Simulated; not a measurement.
# Quasiparticle gap of InSe/InSe/InSe (GaSe type multilayer), part 2 of 3

How far does one-shot GW move the PBEsol gap of InSe/InSe/InSe (GaSe type multilayer)?

PBEsol, then G0W0 on it, plane waves, PAW. Known limits of the many-body steps: finite bands, screening cutoff and k mesh; no spin-orbit coupling in G0W0; d shells not analysed; screening cutoff under 40 eV in some runs.

So far. Step 2 (Relaxation): The program's warnings for this run: band table not solved further.

### 3. The PBEsol band structure

Levels along a band path and on the mesh show where this functional puts the band edges.

This step: DFT, PBEsol, plane waves, PAW.

The cell differs from the one that the last finished run ended in (c 71.800 → 66.500 Å).

Contents of input.yaml:

```yaml
crystal:
  lattice:
    - [3.9546242821, 0.0, 0.0]
    - [-1.9773121411, 3.4248050907, 0.0]
    - [0.0, 0.0, 66.5]
  atoms:
    - { symbol: In, position: [0.3333333333, 0.6666666667, 0.3980441747] }
    - { symbol: In, position: [0.3333333333, 0.6666666667, 0.3566614305] }
    - { symbol: Se, position: [0.6666666667, 0.3333333333, 0.4174935535] }
    - { symbol: Se, position: [0.6666666667, 0.3333333333, 0.3371525813] }
    - { symbol: In, position: [0.6666666667, 0.3333333333, 0.5206742294] }
    - { symbol: In, position: [0.6666666667, 0.3333333333, 0.4793257706] }
    - { symbol: Se, position: [0.3333333333, 0.6666666667, 0.540106907] }
    - { symbol: Se, position: [0.3333333333, 0.6666666667, 0.459893093] }
    - { symbol: In, position: [0.3333333333, 0.6666666667, 0.6433385695] }
    - { symbol: In, position: [0.3333333333, 0.6666666667, 0.6019558253] }
    - { symbol: Se, position: [0.6666666667, 0.3333333333, 0.6628474187] }
    - { symbol: Se, position: [0.6666666667, 0.3333333333, 0.5825064465] }
  periodic: [true, true, false]
kpoints:
  mp_grid: { grid: [6, 6, 1] }
  band_path:
    path:
      - [0, 0, 0]
      - [0.5, 0, 0]
      - [0.3333333333333, 0.3333333333333, 0]
      - [0, 0, 0]
    npoints: 10
hamiltonian:
  xc: pbesol
scf:
  occupations: { method: fermi_dirac, width: 0.02 }
  n_extra_bands: 8
output:
  eigenvalues: true
  forces: true
  stress: true
  write_density: true
  write_potential: true
  elf: true
  volumetric_format: npy
```

Command:

```
$ dft run input.yaml --threads 3 --pin off --max-ram 92160MiB --backend cuda --events-out ev --progress --plain --runs-dir out --devices 1 --max-vram 13GiB
```

Numbers of over 12 decimals in the logs are rounded to 6 here.

The program printed:

```text
[...]
GPUs: using 1 of 1 available (devices: 1).
[...]
GPU FFT provider: cuFFT
GPU libraries: cuBLAS 13.8.2, cuFFT 12.4.0, cuSOLVER 12.3.4
Crystal: 12 atoms, lattice volume = 900.664 Å³
Basis set: ecut = 420 eV, 17827 PW (Γ), exchange–correlation on 54×54×900 points (8 copies of the dense FFT grid, shifted against one another)
Bands: 95, of which v1, the nominal top of the filled ones, is band 87 counted from 1 (86 counted from 0)
Symmetry: 12 space group operations
[...]
k-points: 7 of 36 (time reversal used)
[...]
GPU buffer pool allocated for 328050 grid points (all kernels)
[...]
SCF iter   1: F=—  HF=-65703.376983 eV  |F-HF|=—  |Δ(HF+E_count)|=         —  Δρ=2.73e-3  dr2=2.30e-1  ethr=1.77e-3  ⟨swp⟩=9.9  Hψ=3354  notcnv=0
[...]
SCF iter  10: F=-65703.331999 eV  HF=-65703.331999 eV  |F-HF|=6.26e-10  |Δ(HF+E_count)|=   2.06e-8  Δρ=1.24e-6  dr2=1.53e-8  ethr=5.75e-11  ⟨swp⟩=22.9  Hψ=6965  notcnv=0
SCF 1 converged in 10 iterations: F = -65703.331999 eV  dr2 = 1.53e-8
[...]
NSCF: frozen V_eff on 31 k-points
SCF converged after 10 iterations
Free energy (F): -65703.331999 eV
[...]
Internal energy: -65703.331999 eV  (E = F + TS)
E sigma→0 (E₀):  -65703.331999 eV
Fermi energy:    -5.037387 eV
[...]
--- Forces (eV/Å), atoms counted from 1 ---
  atom   1  In     0.00000000    -0.00000000    -0.03063741
  atom   2  In     0.00000000     0.00000000    -0.05495658
  atom   3  Se     0.00000000    -0.00000000    -0.00760726
  atom   4  Se    -0.00000000    -0.00000000    -0.06416306
  atom   5  In     0.00000000    -0.00000000    -0.01210490
  atom   6  In     0.00000000    -0.00000000     0.01210490
  atom   7  Se     0.00000000     0.00000000     0.00039682
  atom   8  Se     0.00000000     0.00000000    -0.00039682
  atom   9  In     0.00000000     0.00000000     0.05495658
  atom  10  In     0.00000000    -0.00000000     0.03063741
  atom  11  Se    -0.00000000    -0.00000000     0.06416306
  atom  12  Se     0.00000000    -0.00000000     0.00760726
  max |Σ_I F_I| component: 9.25e-18 eV/Å
--- 2D stress c σ (N/m, compression-positive) ---
        3.892363       0.000000       0.000000
        0.000000       3.892363       0.000000
        0.000000       0.000000       0.000000
  P = ½ c Tr σ = 3.8924 N/m
--- Band table (eV; the first three rows and the last of 7) ---
  k-point 0: bands = [... 83 lower, -6.2523, -6.2523, -6.1824, -5.5573, -4.5592, -3.9990, -3.4715, -3.0182, ... 4 higher]
  k-point 1: bands = [... 83 lower, -6.5157, -6.2771, -5.9014, -5.5540, -3.4121, -3.2385, -3.0105, -2.5548, ... 4 higher]
  k-point 2: bands = [... 83 lower, -6.9918, -6.5124, -6.3918, -6.3046, -3.8163, -3.5802, -3.4697, -3.2954, ... 4 higher]
  k-point 6: bands = [... 83 lower, -7.3874, -7.0318, -6.8958, -6.8273, -3.8818, -3.6114, -3.3269, -2.8355, ... 4 higher]
```

Elapsed: 13 s, on 1 × NVIDIA H100 80GB HBM3 (shared by 6 runs) with 3 threads of AMD EPYC 7R13 (Zen 3), shared host; peak memory 1.4 GiB; 21 s of CPU time.

Reading the cycles: dr2 is the Hartree energy of the density residual (eV), the measure of convergence; HF is the Harris–Foulkes estimate of the energy, which meets the free energy F at convergence.

Numbers from this step:

- filled bands: 87
- gap: 0.9101 eV
- valence top at: k = (0.100, 0.000, 0.000)
- conduction bottom at: Γ
- least direct gap: 0.9981 eV
- cell height: 66.50 Å
- thickness between outer atoms: 21.66 Å
- ionisation potential (top face): 5.469 eV
- electron affinity (top face): 4.559 eV

Over mesh and path the gap is 0.910 eV, from k = (0.100, 0.000, 0.000) to k = Γ. The least direct gap found is 0.998 eV, at k = Γ. On the 6×6×1 mesh alone the same run gives 0.995 eV, so that mesh misses an edge of PBEsol: 0.995 − 0.910 = +0.085 eV.

The electronic bands at the labelled points (eV, zero at the top of the highest nominally filled band):

| point | band 84 | band 85 | band 86 | band 87 | band 88 | band 89 | band 90 | band 91 |
| --- | --- | --- | --- | --- | --- | --- | --- | --- |
| Γ | -0.78 | -0.78 | -0.71 | -0.09 | 0.91 | 1.47 | 2.00 | 2.45 |
| halfway | -1.29 | -0.75 | -0.56 | -0.44 | 2.17 | 2.22 | 2.37 | 2.40 |
| M | -1.81 | -1.74 | -1.55 | -1.26 | 1.41 | 1.44 | 1.73 | 1.83 |
| halfway | -1.87 | -1.71 | -1.45 | -1.24 | 1.99 | 2.00 | 2.05 | 2.19 |
| K | -1.92 | -1.56 | -1.43 | -1.36 | 1.59 | 1.86 | 2.14 | 2.63 |
| halfway | -1.66 | -0.71 | -0.63 | -0.61 | 2.50 | 2.60 | 2.73 | 2.76 |
| Γ | -0.78 | -0.78 | -0.71 | -0.09 | 0.91 | 1.47 | 2.00 | 2.45 |

Electrostatic potential energy in the ca plane at fractional y = 0.333, with atoms of Se and In within 0.2 Å of it. With pseudopotentials it is smooth inside the atoms' cores, unlike the true potential.

Ten even steps from '0' (-24 eV) to '9' (0 eV), each cell a mean:
```
99999999999999999986446788899888775457999988
99999999999999999840001689999998720003899987
99999999999999999712430489999998602430699986
99999999999999999712540489999998503530699986
99999999999999999840101689999998720102799987
99999999999999999985336788899888764347999988
99999999999999999998877777888877777889999887
99999999999999999999987656788865578899999877
99999999999999999999987656788765578899999876
99999999999999999998887767888877778889999887
```
Columns run along c (16.0 Å, from fractional 0.23 to 0.47 of the cell; values clipped at the 3rd and 97th percentile), rows up along a (4.0 Å). Atoms in or near the plane, at fractional coordinates: Se at (0.42, 0.67), Se at (0.34, 0.67).

Valence density in the ca plane at fractional y = 0.333, with atoms of Se and In within 0.2 Å of it. It is the smooth field of the valence electrons, not physical close to the nuclei.

Values in e/Å³, 6 rows by 16 columns, each cell a mean:
```
 0  0  0  0  0  0  0  1  0  0  0  0  1  1  0  0
 0  0  0  0  0  0  1 15  1  0  0  0 10  6  0  0
 0  0  0  0  0  0  0  8  1  0  0  0  6  3  0  0
 0  0  0  0  0  0  0  0  0  0  0  0  0  0  0  0
 0  0  0  0  0  0  0  0  0  0  0  0  0  0  0  0
 0  0  0  0  0  0  0  0  0  0  0  0  0  0  0  0
```
Columns run along c (16.0 Å, from fractional 0.23 to 0.47 of the cell), rows up along a (4.0 Å). Atoms in or near the plane, at fractional coordinates: Se at (0.42, 0.67), Se at (0.34, 0.67).

### 4. G0W0 on the 6×6×1 mesh

G0W0 replaces the xc potential by a self-energy built once from the orbitals of the start. Levels are corrected in the window of bands that the input names, at points of the mesh.

This step: G0W0 on PBEsol, plane waves, PAW.

input.yaml, the sections that differ from step 3:

```yaml
kpoints:
  mp_grid: { grid: [6, 6, 1] }
scf:
  occupations: { method: fixed }
  convergence: { dr2_threshold: 1.0e-10 }
gw:
  n_empty_bands: 1197
  ecut_chi: 70.0
  qp_bands: [v4, c4]
  qp_kpoints: band_edges
  screening: { model: contour_deformation }
# crystal, hamiltonian: as in step 3
# output: removed
```

The program printed:

```text
GPUs: using 1 of 1 available (devices: 1).
[...]
GPU FFT provider: cuFFT
GPU libraries: cuBLAS 13.8.2, cuFFT 12.4.0, cuSOLVER 12.3.4
Crystal: 12 atoms, lattice volume = 900.664 Å³
Basis set: ecut = 420 eV, 17827 PW (Γ)
Bands: 105, of which v1, the nominal top of the filled ones, is band 87 counted from 1 (86 counted from 0)
Symmetry: 12 space group operations
[...]
k-points: 7 of 36 (time reversal used)
[...]
GPU buffer pool allocated for 328050 grid points (all kernels)
[...]
SCF iter   1: F=—  HF=-65703.376412 eV  |F-HF|=—  |Δ(HF+E_count)|=         —  Δρ=2.72e-3  dr2=2.26e-1  ethr=1.77e-3  ⟨swp⟩=6.6  Hψ=2683  notcnv=0  defer=108
[...]
SCF iter  15: F=-65703.332120 eV  HF=-65703.332120 eV  |F-HF|=1.85e-9  |Δ(HF+E_count)|=   1.05e-9  Δρ=1.66e-8  dr2=1.64e-11  ethr=1.00e-12  ⟨swp⟩=19.4  Hψ=4004  notcnv=0
SCF 1 converged in 15 iterations: F = -65703.332120 eV  dr2 = 1.64e-11
[...]
the band table was solved once the SCF had ended and its energy, with any forces and stress, was formed, with the checks that follow a solve (3542 applications of the Hamiltonian). They found nothing against the state; the energy, forces and stress were not computed again (output.eigenvalues in the input reference)
[...]
G₀W₀ screening: q 1/7
[... further progress lines ...]
SCF converged after 15 iterations
Free energy (F): -65703.332120 eV
[...]
Internal energy: -65703.332120 eV  (E = F + TS)
E sigma→0 (E₀):  -65703.332120 eV
Fermi energy:    -5.553932 eV
[...]
--- Band table (eV; the first three rows and the last of 7) ---
  k-point 0: bands = [... 83 lower, -6.2522, -6.2522, -6.1823, -5.5572, -4.5592, -3.9989, -3.4715, -3.0181, ... 14 higher]
  k-point 1: bands = [... 83 lower, -6.5156, -6.2770, -5.9013, -5.5539, -3.4120, -3.2384, -3.0104, -2.5547, ... 14 higher]
  k-point 2: bands = [... 83 lower, -6.9917, -6.5123, -6.3917, -6.3045, -3.8162, -3.5801, -3.4696, -3.2953, ... 14 higher]
  k-point 6: bands = [... 83 lower, -7.3873, -7.0318, -6.8957, -6.8272, -3.8818, -3.6114, -3.3268, -2.8354, ... 14 higher]
  ° read free of the cell's end (the report's vacuum.weakly_bound_levels)
  °? not known for the slab's own: over its row's bound_up_to_ev there, or no deeper under its free states than its continued_xc_part_ev in size
--- G₀W₀: contour deformation, 7 samples at zero and on the imaginary axis and 2 off it, 36 q-points, 1197 empty bands' worth ---
  eigenvalues of the whole cell's RPA ε∞ on this k-mesh (on a slab, of 1 + 4πα/V) = 1.3246, 3.8187, 3.8187; static W/v taken at q = 0 is 0.356701
  bands read: the sum over 1284 bands ends inside a degenerate multiplet in 1 slot, whose members it reads at an even weight; the widest, k=0: bands 1284 to 1285 (counted from 1) at 1/2 each
  gw.qp_kpoints: band_edges: 6 of 7 stored k-points solved, in 1 pass; an edge of the gap read off the rows below is read off those points alone
    valence top: of the k-points left out ik 5 came nearest to being solved in a further pass, in band 87 (counted from 1, as in the quasiparticle table): it holds the edge there only if its correction is more favourable than any solved in that band by at least 0.969 eV; those differ by 0.238 eV
    conduction bottom: of the k-points left out ik 5 came nearest to being solved in a further pass, in band 88 (counted from 1, as in the quasiparticle table): it holds the edge there only if its correction is more favourable than any solved in that band by at least 0.994 eV; those differ by 0.350 eV
  `?` marks the rows in doubt; gw_qp.tsv's column doubts and the gw_qp event give each row's grounds
    ik  band        ε_KS         Σx   Σc(E_QP)       V_xc       Z   E_QP_lin       E_QP  E_QP is
     0    84     -6.2522   -18.1651     1.7587   -16.0232  0.7506    -6.6387    -6.6354  root
     0    85     -6.2522   -18.1651     1.7587   -16.0232  0.7506    -6.6387    -6.6354  root
     0    86     -6.1823   -15.3570     1.1510   -13.8156  0.7433    -6.5764    -6.5726  root ?
     0    87     -5.5572   -15.2913     0.8395   -14.2413  0.7585    -5.7684    -5.7676  root
     0    88     -4.5592   -10.7307    -2.8796   -14.0119  0.7801    -4.1554    -4.1576  root
     0    89     -3.9989   -10.6735    -2.9236   -14.1217  0.7691    -3.4819    -3.4744  root
     0    90     -3.4715   -10.4618    -3.2461   -14.2837  0.7659    -2.8986    -2.8958  root
     0    91     -3.0181    -8.5710    -3.6774   -12.8447  0.7783    -2.4213    -2.4217  root
     1    84     -6.5156   -17.9766     1.8255   -15.7449  0.7487    -6.9257    -6.9218  root
     1    85     -6.2770   -15.7170     1.4614   -13.8016  0.7463    -6.7390    -6.7309  root
     1    86     -5.9013   -16.1100     1.3395   -14.3565  0.7494    -6.3205    -6.3153  root
     1    87     -5.5539   -16.3703     1.1959   -14.8318  0.7568    -5.8986    -5.8964  root
     1    88     -3.4120   -11.0444    -3.2760   -14.9006  0.7688    -2.8253    -2.8319  root
     1    89     -3.2384   -10.7633    -3.3521   -14.7184  0.7631    -2.6244    -2.6354  root
     1    90     -3.0104   -10.7982    -3.4982   -14.9137  0.7626    -2.3790    -2.3930  root
     1    91     -2.5547    -7.6796    -3.7965   -11.9732  0.7774    -2.0492    -2.0576  root
     2    84     -6.9917   -17.6848     1.9664   -15.2739  0.7435    -7.4412    -7.4362  root
     2    85     -6.5123   -15.5934     1.4141   -13.7365  0.7479    -6.9604    -6.9550  root
     2    86     -6.3917   -15.7210     1.3955   -13.8693  0.7466    -6.8535    -6.8479  root
     2    87     -6.3045   -15.7884     1.3632   -13.9911  0.7516    -6.7432    -6.7386  root
     2    88     -3.8162    -7.3998    -3.3655   -11.1308  0.7838    -3.4483    -3.4508  root
     2    89     -3.5801    -8.4821    -3.4017   -12.3361  0.7760    -3.1230    -3.1279  root
     2    90     -3.4696    -9.1791    -3.4396   -13.1236  0.7729    -2.9580    -2.9646  root
     2    91     -3.2953    -9.4047    -3.4913   -13.4501  0.7670    -2.7311    -2.7413  root
     3    84     -7.2825   -17.4513     2.0511   -14.9265  0.7366    -7.7634    -7.7561  root
     3    85     -7.2053   -17.5671     2.0305   -15.0775  0.7411    -7.6703    -7.6644  root
     3    86     -7.0213   -15.2126     1.5012   -13.2193  0.7404    -7.5225    -7.5134  root
     3    87     -6.7296   -15.1993     1.3445   -13.4064  0.7528    -7.1830    -7.1779  root
     3    88     -4.0578    -8.0633    -3.1572   -11.5551  0.7806    -3.7212    -3.7232  root
     3    89     -4.0246    -9.4003    -3.3547   -13.2397  0.7813    -3.5359    -3.5399  root
     3    90     -3.7360    -8.3581    -3.2122   -11.9598  0.7719    -3.3423    -3.3465  root
     3    91     -3.6351    -9.5771    -3.4345   -13.5431  0.7725    -3.0909    -3.1036  root
     4    84     -7.1292   -16.9742     2.0052   -14.5007  0.7472    -7.6074    -7.5974  root
     4    85     -6.1769   -15.8377     1.3699   -14.0284  0.7504    -6.6214    -6.6163  root
     4    86     -6.1032   -16.1473     1.4005   -14.3119  0.7486    -6.5433    -6.5380  root
     4    87     -6.0812   -16.2508     1.3906   -14.4544  0.7525    -6.4907    -6.4869  root
     4    88     -2.9642   -10.5691    -3.6083   -14.7928  0.7639    -2.3397    -2.3488  root
     4    89     -2.8671    -9.1448    -3.5920   -13.2620  0.7657    -2.3357    -2.3419  root
     4    90     -2.7384    -9.3534    -3.5955   -13.4933  0.7607    -2.1865    -2.1941  root
     4    91     -2.7075    -9.9940    -3.6352   -14.2273  0.7582    -2.0982    -2.1094  root
     6    84     -7.3873   -16.9136     2.2562   -14.1478  0.7111    -7.9001    -7.8969  root
     6    85     -7.0318   -15.2094     1.4248   -13.2894  0.7488    -7.5352    -7.5270  root
     6    86     -6.8957   -15.7741     1.5372   -13.7704  0.7474    -7.3684    -7.3621  root
     6    87     -6.8272   -15.8400     1.5199   -13.8719  0.7519    -7.2803    -7.2754  root
     6    88     -3.8818    -6.8203    -3.2111   -10.2970  0.7825    -3.6150    -3.6163  root
     6    89     -3.6114    -7.0845    -3.2357   -10.6265  0.7748    -3.3028    -3.3051  root
     6    90     -3.3268    -7.4822    -3.3097   -11.1125  0.7711    -3.0034    -3.0063  root
     6    91     -2.8354    -9.7659    -3.7072   -14.0733  0.7664    -2.2250    -2.2351  root
```

Wall time 3.9 min (1 × NVIDIA H100 80GB HBM3 (shared by 6 runs) with 3 threads); peak memory 6.4 GiB; 5.9 min of CPU time.

This step gave:

| Property | Result |
| --- | --- |
| bands summed | 1284 |
| plane waves in the screening matrix | 1237 |
| q-points in the mesh | 36 |
| G0W0 gap over the corrected points | 1.610 eV |
| k of the valence top | 0, 0, 0 |
| k of the conduction bottom | 0, 0, 0 |
| starting gap on the mesh | 0.9948 eV |
| Z at the valence top | 0.7585 |
| Z at the conduction bottom | 0.7801 |
| least direct G0W0 gap over the corrected points | 1.610 eV |

Over 6 of 7 irreducible mesh points the G0W0 gap is 1.610 eV, direct, at k = Γ. The PBEsol gap of this run on the mesh is 0.995 eV. Other states bound it: the two that bound the G0W0 gap lie 0.998 eV apart in PBEsol, so state for state the correction is 1.610 − 0.998 = +0.612 eV, while gap against gap it is 1.610 − 0.995 = +0.615 eV. The program marks 1 of the 48 corrected levels as in doubt (Σc rises), neither edge state among them.

Labels follow the order of the start: v1 is the top filled band, c1 the lowest empty one; levels that stay degenerate share a row, the window can cut a multiplet, doubted levels are not marked in this list, bands outside the window were not corrected, and the list may be a part of the corrected levels. Levels before and after the correction, in eV, zero at the valence-band top of each column:

|  | conduction bottom | valence top |
| --- | --- | --- |
| Kohn-Sham | 0.99 | 0.00 |
| G0W0 | 1.61 | 0.00 |

|  | level | occupation | energy (eV) |
| --- | --- | --- | --- |
| Kohn-Sham | Γ v4-v3 | 2 | -0.698 |
| Kohn-Sham | Γ v2 | 2 | -0.628 |
| Kohn-Sham | Γ v1 | 2 | -0.003 |
| Kohn-Sham | Γ c1 | 0 | 0.995 |
| Kohn-Sham | Γ c2 | 0 | 1.555 |
| Kohn-Sham | Γ c3 | 0 | 2.082 |
| Kohn-Sham | Γ c4 | 0 | 2.536 |
| G0W0 | Γ v4-v3 | 2 | -0.868 |
| G0W0 | Γ v2 | 2 | -0.805 |
| G0W0 | Γ v1 | 2 | 0.000 |
| G0W0 | Γ c1 | 0 | 1.610 |
| G0W0 | Γ c2 | 0 | 2.293 |
| G0W0 | Γ c3 | 0 | 2.872 |
| G0W0 | Γ c4 | 0 | 3.346 |

The parts of the quasiparticle energy for the two states that bound the G0W0 gap, in eV on the run's own scale (QP = start + Σx + Σc − Vxc, with Σc at the quasiparticle energy):

| edge | k | band | start | Σx | Σc | Vxc | Z | QP |
| --- | --- | --- | --- | --- | --- | --- | --- | --- |
| valence top | Γ | 87 | −5.557 | −15.291 | 0.840 | −14.241 | 0.758 | −5.768 |
| conduction bottom | Γ | 88 | −4.559 | −10.731 | −2.880 | −14.012 | 0.780 | −4.158 |

(Part 2 of 3 ends here.)

[Paths, hosts, dates, memory and timing lines, banners, echoed tables and standing remarks are left out of the program output.]

[Logs are printed without paths, hosts, clocks, repeated set-up lines and the standing remarks that a program may print on its own settings, such as how far it seeks lower states.]

[Runs of the session that timed out or met a known fault of the program may be left out.]

[Cells called generated may have been cut or substituted from an entry of the Crystallography Open Database or the Materials Project.]

[Hosts, paths, dates, database ids (printed as entryN), source tags and the programs' standing remarks are cut or masked in the printed files.]
